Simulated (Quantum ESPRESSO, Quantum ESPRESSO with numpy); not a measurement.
# LuBi (invented, zincblende type): electron mobility, acoustic against temperature, fitted and tested on a withheld row

System: LuBi (invented, zincblende type), 1 Lu and 1 Bi in the cell, space group F-43m. Cell as run: a = 4.860, b = 4.860, c = 4.860 Å, angles 60.0, 60.0, 60.0°, 2 atoms. From the study “LuBi (invented, zincblende type): polar coupling, polarons and model mobilities”.

Method: DFT PBEsol, scalar-relativistic, plane waves, PseudoDojo norm-conserving pseudopotentials (Quantum ESPRESSO 7.5). Settings shared by all rows: cutoff 100 Ry, fixed occupations. The relaxation-time mobilities include in-scattering, computed again from the inputs after a first pass without it. The continuum model cannot tell whether a carrier traps itself on a few atoms, as holes do in many halides and oxides. Two models stand side by side: the polaron model dresses the carrier and counts polar modes alone, while the relaxation-time model keeps the bare mass and adds acoustic and impurity scattering, so their mobilities need not agree. Hellwarth's formula also reads low where kT is well under the phonon energy, by about 3kT/2ħω. These are closed-form models on parabolic, isotropic bands, good for trends.

Models at n = N_ionised = 1e16 cm^-3; no intervalley or optical deformation scattering.

The table, with one value held back:

```
temperature (K)  electron mobility, acoustic (cm²/Vs)
            100                                   704
            150                                   383
            200                                   249
            300                                     ?
            400                                    88
            500                                    63
            700                                    38
```

**Question.** What electron mobility, acoustic should the row at temperature = 300 K hold? Fit a suitable law to the other rows.

**Law.** Phonon-limited mobilities often follow a power of the temperature over a limited range, a straight line of ln μ against ln T. Only rows from 200 K up are used. In symbols, ln μ = c0 + c1 ln T, with electron mobility, acoustic in cm²/Vs.

**Fit.** Least squares on 4 rows: the means are 6.01388 for ln T and 4.44387 for ln μ; the sums about the means are Sxx = 0.841449 and Sxy = -1.26253. So c1 = Sxy/Sxx = -1.5004 and c0 = 4.44387 − c1 × 6.01388 = 13.467.

| temperature (K) | ln T | ln μ | computed | fit | computed − fit |
| --- | --- | --- | --- | --- | --- |
| 200 | 5.2983 | 5.5175 | 249 | 249.0 | 0.0 |
| 400 | 5.9915 | 4.4773 | 88 | 88.0 | 0.0 |
| 500 | 6.2146 | 4.1431 | 63 | 63.0 | 0.0 |
| 700 | 6.5511 | 3.6376 | 38 | 38.0 | 0.0 |

The exponent is c1 = -1.5, so μ goes as T^-1.5 over this range. This recovers the T^(−3/2) law that the deformation-potential formula has built in.

**Prediction.** At temperature = 300 K, ln T = 5.7038, the fit gives ln μ = 4.9090, so the law predicts 135.5 cm²/Vs. The computed value is 136 cm²/Vs, within one unit of its last digit of the prediction. The row lies between fitted rows, so this is an interpolation.

Measured cost of this study's runs, whether or not they are used above (PBEsol, LuBi, 2 atoms, cutoff 100 Ry), on shared hosts:

| program | run | k-mesh | dense mesh | hardware | runs | wall time |
| --- | --- | --- | --- | --- | --- | --- |
| Quantum ESPRESSO's pw.x | SCF | 4×4×4 | – | 4 MPI ranks of Arm Neoverse V1 | 1 | 15 s |
| Quantum ESPRESSO's pw.x | cell relaxation | 8×8×8 | – | 4 MPI ranks of Arm Neoverse V1 | 1 | 11 min |
| Quantum ESPRESSO's pw.x | SCF | 8×8×8 | – | 4 MPI ranks of Arm Neoverse V1 | 1 | 35 s |
| Quantum ESPRESSO's pw.x | states at fixed density | 16×16×16 | 16×16×16 | 4 MPI ranks of Arm Neoverse V1 | 1 | 79 s |
| Quantum ESPRESSO's pw.x | bands at fixed density | – | – | 4 MPI ranks of Arm Neoverse V1 | 8 | 4.4 to 99 s each |
| Quantum ESPRESSO's pw.x | SCF | 6×6×6 | – | 4 MPI ranks of Arm Neoverse V1 | 4 | 18 to 36 s each |
| Quantum ESPRESSO's pw.x | relaxation of atoms | 6×6×6 | – | 4 MPI ranks of Arm Neoverse V1 | 2 | 2.8 to 2.9 min each |
| Quantum ESPRESSO's ph.x | phonons by linear response | 8×8×8 | – | 4 MPI ranks of Arm Neoverse V1 | 1 | 24 min |
| Quantum ESPRESSO's dynmat.x | zone-centre modes, IR and Raman | 8×8×8 | – | 1 thread of Arm Neoverse V1 | 2 | 0.45 to 0.46 s each |

Each time is that of one step. Some steps read the files of earlier runs, which need not all be listed here.

[Launcher and loader lines and one remark on files are left out of these logs.]

[Logs are printed without paths, hosts, clocks, repeated set-up lines and the standing remarks that a program may print on its own settings, such as how far it seeks lower states.]

[Hosts, paths, dates, database ids (printed as entryN), source tags and the programs' standing remarks are cut or masked in the printed files.]
